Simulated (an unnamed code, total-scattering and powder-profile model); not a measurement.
# Local structure from G(r)

The sample is crystalline NiPbS3. Simulated PDF in the usual small-box form: Gaussian pair peaks weighted by bi bj/⟨b⟩² (atomic numbers for X-rays), the baseline −4πρ₀r, resolution damping and a Fourier cut at Qmax. Settings: X-ray weights (bi = Z), Uiso Pb 0.0076, Ni 0.0136, S 0.0148 Å², Qmax 20 Å⁻¹, Qdamp 0.045 Å⁻¹, Qbroad 0.017 Å⁻¹, δ₂ 1 Å², r up to 20.0 Å.

```text
 0.90  -0.62   1.00  -0.67   1.10  -0.76   1.20  -0.82
 1.30  -0.88   1.40  -0.96   1.50  -1.03   1.60  -1.08
 1.70  -1.17   1.80  -1.22   1.90  -1.20   2.00  -1.07
 2.10  -0.70   2.20  -0.31   2.30  -0.37   2.40  -0.85
 2.50  -1.35   2.60  -1.67   2.70  -1.81   2.80  -1.70
 2.90  -1.08   3.00   0.69   3.10   3.21   3.20   4.24
 3.30   2.55   3.40  -0.05   3.50  -1.60   3.60  -1.84
 3.70  -0.69   3.80   1.44   3.90   2.57   4.00   1.51
 4.10  -0.59   4.20  -1.91   4.30  -1.08   4.40   1.73
 4.50   3.66   4.60   2.27   4.70  -0.68   4.80  -2.06
 4.90  -1.76   5.00  -1.35   5.10  -1.41   5.20  -1.47
 5.30  -0.59   5.40   1.57   5.50   3.27   5.60   2.48
 5.70  -0.24   5.80  -2.56   5.90  -3.50   6.00  -3.73
 6.10  -3.17   6.20  -0.50   6.30   3.52   6.40   5.00
 6.50   2.27   6.60  -1.16   6.70  -2.19   6.80  -1.99
 6.90  -1.59   7.00  -0.26   7.10   1.11   7.20   1.28
 7.30   1.67   7.40   3.04   7.50   3.25   7.60   1.84
 7.70   0.92   7.80   0.64   7.90  -0.60   8.00  -2.36
 8.10  -2.88   8.20  -1.49   8.30   1.20   8.40   3.32
 8.50   2.68   8.60  -0.45   8.70  -3.36   8.80  -4.24
 8.90  -3.39   9.00  -2.22   9.10  -2.04   9.20  -2.59
 9.30  -2.32   9.40  -0.93   9.50   0.51   9.60   1.50
 9.70   1.97   9.80   2.10   9.90   3.35  10.00   5.79
10.10   6.16  10.20   2.79  10.30  -1.09  10.40  -2.46
10.50  -2.29  10.60  -2.61  10.70  -3.64  10.80  -3.72
10.90  -1.04  11.00   2.68  11.10   3.13  11.20   0.49
11.30  -0.38  11.40   2.04  11.50   4.44  11.60   4.63
11.70   2.83  11.80  -0.26
```
(pairs of r in Å and G in Å⁻²)

Q: Which pairs make the first peaks, at what distances and how many?

| maximum (Å) | G (Å⁻²) | heaviest pairs near it |
| --- | --- | --- |
| 2.24 | -0.3 | Ni–S 2.255 Å, 6 per Ni on average |
| 3.19 | 4.3 | Pb–S 3.189 Å, 12 per Pb on average; S–S 3.189 Å, 8 per S on average |
| 3.90 | 2.6 | Pb–Ni 3.906 Å, 8 per Pb on average |

Weights bi bj/⟨b⟩² an atom pair: Pb–Pb 6.73, Pb–Ni 2.30, Pb–S 1.31, Ni–Ni 0.79, Ni–S 0.45, S–S 0.26.

Below the shortest distance G follows −4πρ₀r with ρ₀ = 0.0545 Å⁻³, a slope of -0.685 Å⁻³. The cut at Qmax adds ripples of period 2π/Qmax = 0.31 Å.

The structure:

Space group Pm-3m (no. 221), a = 4.5106 Å.

| site | atom | x | y | z |
| --- | --- | --- | --- | --- |
| 1a | Pb | 0 | 0 | 0 |
| 1b | Ni | 1/2 | 1/2 | 1/2 |
| 3c | S | 1/2 | 1/2 | 0 |

A made-up structure: cell and coordinates come from a PBEsol relaxation of a made-up starting structure.

Run time: 20 s on 4 threads of Arm Neoverse V1, shared host (unnamed code, cell relaxation, PBEsol, spin-polarised, NiPbS3, 5 atoms, k-mesh 6×6×6, cutoff 420 eV).

[Logs are printed without paths, hosts, clocks, repeated set-up lines and the standing remarks that a program may print on its own settings, such as how far it seeks lower states.]

[A formula made up here can match a known compound.]
